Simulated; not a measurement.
Computed results, one entry a study.

**Ta2NS2 MXene monolayer in a perpendicular field**

The cell holds 5 atoms: 2 S, 2 Ta and 1 N. Cell: a = 3.283 Å, b = 3.283 Å, c = 23.456 Å, α = 90.0°, β = 90.0°, γ = 120.0°. Vacuum lies along c.

```xyz
5
Lattice="3.2835 0.0000 0.0000 -1.6417 2.8436 0.0000 0.0000 0.0000 23.4563" Properties=species:S:1:pos:R:3
S     0.0000    1.8957    9.0000
Ta    1.6417    0.9479   10.5898
N     0.0000    0.0000   11.7281
Ta    0.0000    1.8957   12.8665
S     1.6417    0.9479   14.4563
```

```
method                                        : plane-wave DFT, PBE-D3(BJ), built-in PAW (set soft_1); PAW set soft_1 (and 4 further levels or steps)
program                                       : unnamed code
settings of one run                           : cutoff 420 eV, 18×18×1 k-mesh, smearing width 0.05 eV, 1 layers, stack Ta2NS2 MXene monolayer, PAW set soft 1
cost                                          : 13 runs, 4.6 min in all on 4 threads of Arm Neoverse V1, shared host (the runs of this entry)
notes                                         : The program’s warnings: xc potential rough in thin density. The main runs have no spin polarisation; a magnetic state could lie lower and would change these results. The field series itself is without spin-orbit coupling. The MXene’s terminations sit over the metal atoms of its far layer; the site over carbon or nitrogen, which some compounds prefer, was not run.
gap without field                             : none
work function, upper face                     : 5.05 eV
equivalent conductor thickness, atoms held    : 7.33 Å
equivalent conductor thickness, atoms relaxed : 7.35 Å
```

The induced dipole equals that of a perfect conductor 7.33 Å thick, while the outer atoms lie 5.46 Å apart. There is no gap over 0.03 eV, with or without the field.

[Logs are printed without paths, hosts, clocks, repeated set-up lines and the standing remarks that a program may print on its own settings, such as how far it seeks lower states.]

[Hosts, paths, dates, database ids (printed as entryN), source tags and the programs' standing remarks are cut or masked in the printed files.]

[Maps of the electrostatic potential energy from the program leave out the sawtooth potential of an applied field or a dipole correction, so their vacuum need not be flat; planar profiles and work functions include it.]
